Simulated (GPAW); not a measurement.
**1T-FeI2 monolayer: simulated STM images**

Aim: Tersoff-Hamann images of 1T-FeI2 monolayer at several biases.

Program: GPAW 26.7.0. Level of theory: GPAW, PAW setups; layer in a repeated cell with vacuum, relaxation of atoms and in-plane cell, in the first sound run; inputs show where later runs differ. Results are calculated unless marked as measured.

## Step 1: Starting point

The cell holds 3 atoms: 2 I and 1 Fe. Its edges and angles: a = 3.708 Å, b = 3.708 Å, c = 17.171 Å, α = 90.0°, β = 90.0°, γ = 120.0°. Vacuum lies along c.

## Step 2: Relaxing the atoms

Forces are removed first; all later runs use this geometry.

Contents of run.py:

```python
import json
import numpy as np
from ase import Atoms
from ase.filters import FrechetCellFilter
from ase.optimize import BFGS
from gpaw import GPAW, PW

slab = Atoms(
    ['I', 'Fe', 'I'],
    positions=[
        [1.85398, 1.07040, 7.00000],
        [0.00000, 0.00000, 8.58553],
        [-0.00000, 2.14079, 10.17105]],
    cell=[[3.70796, 0.0, 0.0], [-1.85398, 3.21119, 0.0], [0.0, 0.0, 17.1711]],
    pbc=[True, True, True],
    magmoms=[0.0, 4.0, 0.0])

slab.calc = GPAW(mode=PW(600), xc='PBE', kpts={'size': (9, 9, 1), 'gamma': True},
                 occupations={'name': 'fermi-dirac', 'width': 0.05}, nbands='160%',
                 convergence={'density': 1e-05}, maxiter=200,
                 symmetry={'tolerance': 1e-3}, txt='slab.txt')
result = {}
# The in-plane cell is free; stress needs a cell that repeats along all three vectors
path = []
opt = BFGS(FrechetCellFilter(slab, mask=[1, 1, 0, 0, 0, 1]), maxstep=0.2)
opt.attach(lambda: path.append((slab.get_potential_energy(), slab.positions.tolist(), slab.get_forces().tolist())))
result['relaxed'] = bool(opt.run(fmax=0.02, steps=45))
result['path'] = path
result['cell'] = slab.cell.tolist()
print('in-plane lattice', slab.cell.cellpar().round(4)[[0, 1, 5]])
energy = slab.get_potential_energy()
fermi = slab.calc.get_fermi_level()
v = slab.calc.get_electrostatic_potential().mean((0, 1)) - fermi
n = slab.calc.get_pseudo_density().mean((0, 1))
L = slab.cell[2, 2]
z = np.arange(len(v)) * L / len(v)
low, high = slab.positions[:, 2].min(), slab.positions[:, 2].max()
below, above = np.interp([low - 4.8, high + 4.8], z, v)
slopes = [np.interp(x, z, np.gradient(v, z)) for x in (low - 4.8, high + 4.8)]
eps = np.array([[slab.calc.get_eigenvalues(k, s) for k in range(len(slab.calc.get_ibz_k_points()))]
                for s in range(slab.calc.get_number_of_spins())]) - fermi
top, bottom = eps[eps < 0].max(), eps[eps > 0].min()
dipole = slab.get_dipole_moment()[2]
print(f'energy {energy:.4f} eV, Fermi level {fermi:.4f} eV, dipole {dipole:.5f} e A')
print(f'potential 4.8 A off the faces, from the Fermi level: lower {below:.4f} eV, upper {above:.4f} eV')
print(f'slope of the potential there: lower {slopes[0]:.5f}, upper {slopes[1]:.5f} eV/A')
print(f'nearest levels on the mesh: {top:.4f} and {bottom:.4f} eV')
print('magnetic moment', round(slab.get_magnetic_moment(), 3))
result.update(energy=energy, fermi=fermi, dipole=dipole, below=below, above=above, slopes=slopes, edges=[top, bottom],
              z=z.tolist(), v=v.tolist(), n=n.tolist(), positions=slab.positions.tolist(),
              forces=slab.get_forces(apply_constraint=False).tolist(), moments=slab.get_magnetic_moments().tolist())
json.dump(result, open('result.json', 'w'))
```

The run is started by

```sh
$ OMP_NUM_THREADS=1 OPENBLAS_NUM_THREADS=1 python run.py
```

Log:

```text
Step          Energy          fmax
BFGS:    0      -11.852997        1.741452
BFGS:    1      -11.968850        1.501426
BFGS:    2      -12.272009        0.325241
BFGS:    3      -12.280057        0.243824
BFGS:    4      -12.285001        0.281102
BFGS:    5      -12.293423        0.286356
BFGS:    6      -12.304199        0.217568
BFGS:    7      -12.311292        0.088914
BFGS:    8      -12.312828        0.026797
BFGS:    9      -12.312882        0.003427
in-plane lattice [  4.0324   4.0324 120.    ]
energy -12.3004 eV, Fermi level -1.2113 eV, dipole -0.00053 e A
potential 4.8 A off the faces, from the Fermi level: lower 4.9405 eV, upper 4.9424 eV
slope of the potential there: lower -0.00058, upper -0.00029 eV/A
nearest levels on the mesh: -0.0302 and 0.0102 eV
magnetic moment 4.0
```

The job ended after 9 min (1 thread of INTEL XEON PLATINUM 8581C at 2.10GHz (Emerald Rapids), shared host; peak memory 0.67 GiB).

Numbers from this step:

- dipole along the normal: -5.30e-4 e·Å
- levels nearest the Fermi level on the mesh: -0.03025, 0.01025 eV from the Fermi level
- site moments: 0.1312, 3.312, 0.1312 μB
- sum of the site moments: 3.574 μB

Table of electrostatic potential energy of an electron (without an applied field's), less the Fermi level, planar mean by z:

```csv
z (Å),"electrostatic potential energy of an electron (without an applied field's), less the Fermi level, planar mean (eV)"
0.0,4.94
0.5,4.94
1.0,4.94
1.5,4.94
2.0,4.94
2.5,4.94
3.0,4.94
3.5,4.94
4.0,4.93
4.5,4.90
5.0,4.77
5.5,4.20
6.0,1.77
6.5,-6.69
7.0,-15.7
7.5,-6.71
8.0,-2.95
8.5,-7.58
9.0,-4.27
9.5,-4.02
10.0,-13.9
10.5,-11.1
11.0,-0.169
11.5,3.72
12.0,4.67
12.5,4.88
13.0,4.93
13.5,4.94
14.0,4.94
14.5,4.94
15.0,4.94
15.5,4.94
16.0,4.94
16.5,4.94
17.0,4.94
```

Pseudo valence density, planar mean against z:

```
z (Å)  pseudo valence density, planar mean (e/Å³)
 0.00                                           0
 0.53                                           0
 0.88                                           0
 1.40                                           0
 1.75                                      8.2e-7
 2.28                                      2.5e-6
 2.80                                      1.3e-5
 3.15                                      3.5e-5
 3.68                                      1.6e-4
 4.21                                      7.7e-4
 4.56                                     0.00216
 5.08                                      0.0103
 5.43                                      0.0288
 5.96                                       0.120
 6.48                                       0.273
 6.83                                       0.161
 7.36                                       0.296
 7.88                                       0.280
 8.24                                       0.375
 8.76                                       0.526
 9.11                                       0.293
 9.64                                       0.320
10.16                                       0.140
10.51                                       0.238
11.04                                       0.179
11.56                                      0.0476
11.91                                      0.0173
12.44                                     0.00363
12.79                                     0.00129
13.32                                      2.7e-4
13.84                                      5.9e-5
14.19                                      2.1e-5
14.72                                      4.8e-6
15.24                                      7.7e-7
15.59                                           0
16.12                                           0
16.47                                           0
17.00                                           0
```

Site moment by atom:

```csv
atom,site moment (μB)
I1,0.13
Fe2,3.31
I3,0.13
```

The relaxation lowered the energy of the cell by 0.459 eV (energies extrapolated to zero smearing; the optimiser's log prints free energies). The largest force left on a free atom is 0.0014 eV/Å.

## Step 3: Plane waves, PBE

With the geometry fixed, the planar mean of the potential gives the vacuum level on each side.

This step: GPAW, PAW setups; slab in vacuum (GPAW 26.7.0).

The cell differs from the one that the last finished run ended in (c 17.171 → 17.228 Å).

Contents of run.py:

```python
import json
import numpy as np
from ase import Atoms
from ase.dft.stm import STM
from gpaw import GPAW, PW

slab = Atoms(
    ['I', 'Fe', 'I'],
    positions=[
        [2.01620, 1.16406, 7.00000],
        [-0.00000, -0.00000, 8.61378],
        [0.00000, 2.32810, 10.22756]],
    cell=[[4.03239, -0.0, 0.0], [-2.0162, 3.49215, 0.0], [0.0, 0.0, 17.2276]],
    pbc=[True, True, False],
    magmoms=[0.0, 4.0, 0.0])

slab.calc = GPAW(mode=PW(400), xc='PBE', kpts={'size': (9, 9, 1), 'gamma': True},
                 occupations={'name': 'fermi-dirac', 'width': 0.05}, nbands='160%',
                 convergence={'density': 1e-05}, maxiter=200,
                 poissonsolver={'dipolelayer': 'xy'},
                 symmetry={'tolerance': 1e-3}, txt='slab.txt')
result = {}
energy = slab.get_potential_energy()
fermi = slab.calc.get_fermi_level()
v = slab.calc.get_electrostatic_potential().mean((0, 1)) - fermi
n = slab.calc.get_pseudo_density().mean((0, 1))
L = slab.cell[2, 2]
z = np.arange(len(v)) * L / len(v)
low, high = slab.positions[:, 2].min(), slab.positions[:, 2].max()
below, above = np.interp([low - 4.8, high + 4.8], z, v)
slopes = [np.interp(x, z, np.gradient(v, z)) for x in (low - 4.8, high + 4.8)]
eps = np.array([[slab.calc.get_eigenvalues(k, s) for k in range(len(slab.calc.get_ibz_k_points()))]
                for s in range(slab.calc.get_number_of_spins())]) - fermi
top, bottom = eps[eps < 0].max(), eps[eps > 0].min()
dipole = slab.get_dipole_moment()[2]
print(f'energy {energy:.4f} eV, Fermi level {fermi:.4f} eV, dipole {dipole:.5f} e A')
print(f'potential 4.8 A off the faces, from the Fermi level: lower {below:.4f} eV, upper {above:.4f} eV')
print(f'slope of the potential there: lower {slopes[0]:.5f}, upper {slopes[1]:.5f} eV/A')
print(f'nearest levels on the mesh: {top:.4f} and {bottom:.4f} eV')
print('magnetic moment', round(slab.get_magnetic_moment(), 3))
result.update(energy=energy, fermi=fermi, dipole=dipole, below=below, above=above, slopes=slopes, edges=[top, bottom],
              z=z.tolist(), v=v.tolist(), n=n.tolist(), positions=slab.positions.tolist(),
              forces=slab.get_forces(apply_constraint=False).tolist(), moments=slab.get_magnetic_moments().tolist())

# Images need the states of the whole zone, up to time reversal
slab.calc = slab.calc.fixed_density(symmetry={'point_group': False}, txt='states.txt', nbands='220%',
                                    convergence={'bands': 'CBM+0.8'})
stm = STM(slab)
result['stm'] = []
for bias in [-0.5, 0.5]:
    height = high + 4.0
    current = stm.get_averaged_current(bias, height)
    x, y, h = stm.scan(bias, current)
    i, f = divmod(height / L * stm.ldos.shape[2], 1)
    I = abs((1 - f) * stm.ldos[:, :, int(i)] + f * stm.ldos[:, :, int(i) + 1])
    print(f'bias {bias} V: mean current at 4.0 A {current:.4e}, corrugation {np.ptp(h):.4f} A')
    result['stm'].append(dict(bias=bias, current=current, h=(h - high).tolist(), I=I.tolist()))
json.dump(result, open('result.json', 'w'))
```

Log:

```text
energy -12.1844 eV, Fermi level -1.2209 eV, dipole -0.00043 e A
potential 4.8 A off the faces, from the Fermi level: lower 4.9360 eV, upper 4.9423 eV
slope of the potential there: lower -0.00018, upper 0.00018 eV/A
nearest levels on the mesh: -0.0302 and 0.0102 eV
magnetic moment 4.0
bias -0.5 V: mean current at 4.0 A 2.8461e-07, corrugation 0.3968 A
bias 0.5 V: mean current at 4.0 A 8.8653e-07, corrugation 0.3587 A
```

It took 90 s on 1 thread; peak memory 0.49 GiB.

This step gave:

- dipole along the normal: -4.32e-4 e·Å
- levels nearest the Fermi level on the mesh: -0.03021, 0.01017 eV from the Fermi level
- upper work function: 4.942 eV
- lower work function: 4.936 eV
- site moments: 0.1308, 3.310, 0.1308 μB
- corrugation -0.5: 0.3968 Å
- corrugation 0.5: 0.3587 Å
- sum of the site moments: 3.572 μB

Table of electrostatic potential energy of an electron (without an applied field's), less the Fermi level, planar mean by z:

z (Å), electrostatic potential energy of an electron (without an applied field's), less the Fermi level, planar mean (eV) and a bar from the least value:
```
      0.0        4.9 ##############################
      0.5        4.9 ##############################
      1.0        4.9 ##############################
      1.5        4.9 ##############################
      2.0        4.9 ##############################
      2.5        4.9 ##############################
      3.0        4.9 ##############################
      3.5        4.9 ##############################
      4.0        4.9 ##############################
      4.5        4.9 ##############################
      5.0        4.8 ##############################
      5.5        4.3 #############################
      6.0        2.0 ##########################
      6.5       -6.0 ##############
      7.0      -15.8 
      7.5       -7.3 ############
      8.0       -2.9 ###################
      8.5       -7.4 ############
      9.0       -4.6 ################
      9.5       -3.7 #################
     10.0      -13.3 ####
     10.5      -11.8 ######
     11.0       -0.6 ######################
     11.5        3.6 ############################
     12.0        4.6 ##############################
     12.5        4.9 ##############################
     13.0        4.9 ##############################
     13.5        4.9 ##############################
     14.0        4.9 ##############################
     14.5        4.9 ##############################
     15.0        4.9 ##############################
     15.5        4.9 ##############################
     16.0        4.9 ##############################
     16.5        4.9 ##############################
     17.0        4.9 ##############################
```

The pseudo valence density, planar mean oscillates, so the rows of the table below give means over windows of 1.08 Å about each position, cut where the curve ends. Its maxima inside the range that stand out by 2 % of the span (Å: e/Å³): 6.5: 0.270, 7.5: 0.320, 8.6: 0.613, 9.7: 0.320, 10.8: 0.270. Its minima: 6.9: 0.151, 8.0: 0.280, 9.3: 0.280, 10.3: 0.151.

Table of pseudo valence density, planar mean by z; means over each step:

```csv
z (Å),"pseudo valence density, planar mean (e/Å³)"
2.70,1.3e-5
3.78,3.1e-4
4.86,0.00765
5.94,0.126
7.02,0.225
8.10,0.378
9.18,0.366
10.26,0.222
11.34,0.115
12.42,0.00660
13.50,2.7e-4
14.58,1.2e-5
```

Tip height over the top atom over a1 and a2. Sample bias -0.5 V, constant current at the mean current 4.0 Å over the top atom.

Ten even steps from '0' (3.77 Å) to '9' (4.17 Å):
```
11013577799777531011
10234577898775432011
01345678998765431000
13455889998855431111
45568999999865543223
67778999998777643334
77789999998777643346
77899999998776544456
79999999999765544556
99888988899655555556
77778877776555665556
77765677765556765556
77555577655567765556
65444566555677765556
43333444445666654444
11211333445555544333
00001233455555543321
11101234555555543210
11101346666666643101
11101467779777641011
```
Columns: a1 from 0 to 0.95; rows upwards: a2 from 0 to 0.95.

Local density of states summed over the bias window over a1 and a2. Sample bias -0.5 V, constant height 4.0 Å over the top atom.

Ten even steps from '0' (1.27 × 1e-7 arbitrary) to '9' (4.97 × 1e-7 arbitrary):
```
01222455555555422210
12222455666554222211
12223456666543222111
22234577877543222111
34445789987544432112
45557899987555431113
55568999986555421124
55668999866554422244
45667887665444333344
55667776655444444444
45555555544434444344
55544455544345554344
55433455444455554444
44222444434455544344
32222332234455443223
22222221234444432122
12211111234334321111
11111122444444422111
00111234444444432111
00112345545455432110
```
Columns: a1 from 0 to 0.95; rows upwards: a2 from 0 to 0.95.

Tip height over the top atom over a1 and a2. Sample bias 0.5 V, constant current at the mean current 4.0 Å over the top atom.

Values in Å, 12 rows by 16 columns, each cell a mean:
```
3.86 3.87 3.91 3.96 3.98 4.03 4.10 4.12 4.12 4.08 4.01 3.97 3.95 3.90 3.86 3.86
3.89 3.93 3.96 3.98 4.04 4.10 4.14 4.15 4.13 4.06 3.99 3.97 3.95 3.90 3.87 3.87
3.95 3.97 3.99 4.05 4.12 4.16 4.18 4.16 4.12 4.06 4.00 3.97 3.96 3.92 3.91 3.92
4.00 4.03 4.08 4.14 4.18 4.21 4.20 4.17 4.12 4.07 4.02 3.99 3.95 3.93 3.93 3.96
4.07 4.11 4.14 4.16 4.18 4.19 4.17 4.15 4.12 4.08 4.04 3.98 3.95 3.95 3.96 4.01
4.08 4.12 4.14 4.14 4.14 4.14 4.14 4.12 4.07 4.03 4.00 3.97 3.96 3.97 3.99 4.02
4.08 4.08 4.06 4.07 4.06 4.07 4.09 4.07 4.01 3.98 3.98 3.98 3.98 3.98 3.99 4.02
4.02 3.99 3.98 3.99 3.99 4.01 4.02 4.00 3.98 3.98 3.99 4.00 3.98 3.98 3.99 4.02
3.97 3.96 3.96 3.96 3.97 3.97 3.96 3.96 3.97 3.98 3.99 3.98 3.97 3.96 3.96 3.97
3.91 3.90 3.90 3.92 3.92 3.93 3.94 3.96 3.97 3.98 3.98 3.97 3.95 3.93 3.93 3.92
3.86 3.86 3.87 3.89 3.92 3.94 3.97 3.99 4.00 4.00 4.00 3.98 3.95 3.92 3.90 3.88
3.87 3.86 3.87 3.91 3.96 3.99 4.03 4.06 4.05 4.06 4.04 3.99 3.95 3.91 3.87 3.86
```
Columns: a1 from 0 to 0.95; rows upwards: a2 from 0 to 0.95.

Local density of states summed over the bias window over a1 and a2. Sample bias 0.5 V, constant height 4.0 Å over the top atom.

Ten even steps from '_' (0.65 × 1e-6 arbitrary) to '@' (1.35 × 1e-6 arbitrary):
```
______..::::--==++++++++==--::::..______
..____..::::--++**++**++--::::..____....
......::::--++**####**++--::::..........
..::::::==++##%%%%%%##++==::::::..______
::::::--++##%%@@@@%%##++--::::::..____..
::----++##%%@@@@@@%%##++----::..______..
--==++**%%@@@@@@@@%%**++==----..____..--
==++**##%%@@@@@@%%##**++====::..__..::==
==++++##%%%%%%%%##++++====--::....::--==
==++****######****++==----::::::::::----
==++++++****++++++==------::::::::------
====----==----======----::------::----==
----::::::::----==--::::--------::::--==
::::::::::::::--::::::::------::::::::--
::::....::::........::::----::::........
....__......______..::::::::::..______..
..____..________..::::----::::..________
..__....______..::----------::..______..
____....__....--====----====--....__....
____......::::--==========--::::......__
```
Columns: a1 from 0 to 0.95; rows upwards: a2 from 0 to 0.95.

The potential is flat to 1.8e-4 eV/Å where it is read, so the vacuum is wide enough.

## Step 4: A changed run

One more run, with changed settings.

run.py: that of step 3 with these lines changed.

```diff
@@ -3,3 +3,2 @@
 from ase import Atoms
-from ase.dft.stm import STM
 from gpaw import GPAW, PW
@@ -17,4 +16,4 @@
 slab.calc = GPAW(mode=PW(400), xc='PBE', kpts={'size': (9, 9, 1), 'gamma': True},
-                 occupations={'name': 'fermi-dirac', 'width': 0.05}, nbands='160%',
-                 convergence={'density': 1e-05}, maxiter=200,
+                 occupations={'name': 'fermi-dirac', 'width': 1.0}, nbands='160%',
+                 convergence={'density': 1e-05}, maxiter=75,
                  poissonsolver={'dipolelayer': 'xy'},
@@ -43,16 +42,2 @@
               forces=slab.get_forces(apply_constraint=False).tolist(), moments=slab.get_magnetic_moments().tolist())
-
-# Images need the states of the whole zone, up to time reversal
-slab.calc = slab.calc.fixed_density(symmetry={'point_group': False}, txt='states.txt', nbands='220%',
-                                    convergence={'bands': 'CBM+0.8'})
-stm = STM(slab)
-result['stm'] = []
-for bias in [-0.5, 0.5]:
-    height = high + 4.0
-    current = stm.get_averaged_current(bias, height)
-    x, y, h = stm.scan(bias, current)
-    i, f = divmod(height / L * stm.ldos.shape[2], 1)
-    I = abs((1 - f) * stm.ldos[:, :, int(i)] + f * stm.ldos[:, :, int(i) + 1])
-    print(f'bias {bias} V: mean current at 4.0 A {current:.4e}, corrugation {np.ptp(h):.4f} A')
-    result['stm'].append(dict(bias=bias, current=current, h=(h - high).tolist(), I=I.tolist()))
 json.dump(result, open('result.json', 'w'))
```

Log:

```text
energy -12.1474 eV, Fermi level -0.9537 eV, dipole -0.00043 e A
potential 4.8 A off the faces, from the Fermi level: lower 4.8353 eV, upper 4.8416 eV
slope of the potential there: lower -0.05092, upper 0.05092 eV/A
nearest levels on the mesh: -0.0012 and 0.0484 eV
magnetic moment 0.0
```

The job ended after 32 s (1 thread; peak memory 0.25 GiB).

The run finished. A setting was moved off its sound value on purpose, so it serves as a test and not as the result.

The fault put into the input: a smearing of electronvolts (width = 1.0).

The two runs compared:

```
                    quantity  this run  sound run  difference
sum of the site moments (μB)  1.386e-5     3.5715       -3.57
```

One result that differs is the sum of the site moments, 1.4e-5 μB against 3.57 μB.

## Step 5: What came out

| Quantity | Value |
| --- | --- |
| work function, upper and lower face | 4.942 and 4.936 eV |
| dipole along the normal | -4.3e-4 e Å |
| corrugation at -0.5 V | 0.397 Å |
| corrugation at 0.5 V | 0.359 Å |

What this shows: The tip height varies by 0.36 to 0.40 Å over the cell, much the same at every bias tried. Negative sample bias images filled states, positive bias empty ones. The images are of Tersoff-Hamann type: an s-wave tip, no tip-sample forces, heights closer than in a microscope. The starting lattice was a guess from atomic radii; the relaxation moved it by 9 %. The small printed dipole stands for a step of 5.5 meV from the lower to the upper face, and the probes find 6.3 meV; values this small are near the numerical noise of both. One magnetic start was tried; another order may lie lower. The layer's cell and atoms come from the relaxation; spin-orbit coupling and temperature are left out.

[Logs are printed without paths, hosts, clocks, repeated set-up lines and the standing remarks that a program may print on its own settings, such as how far it seeks lower states.]

[Hosts, paths, dates, database ids (printed as entryN), source tags and the programs' standing remarks are cut or masked in the printed files.]
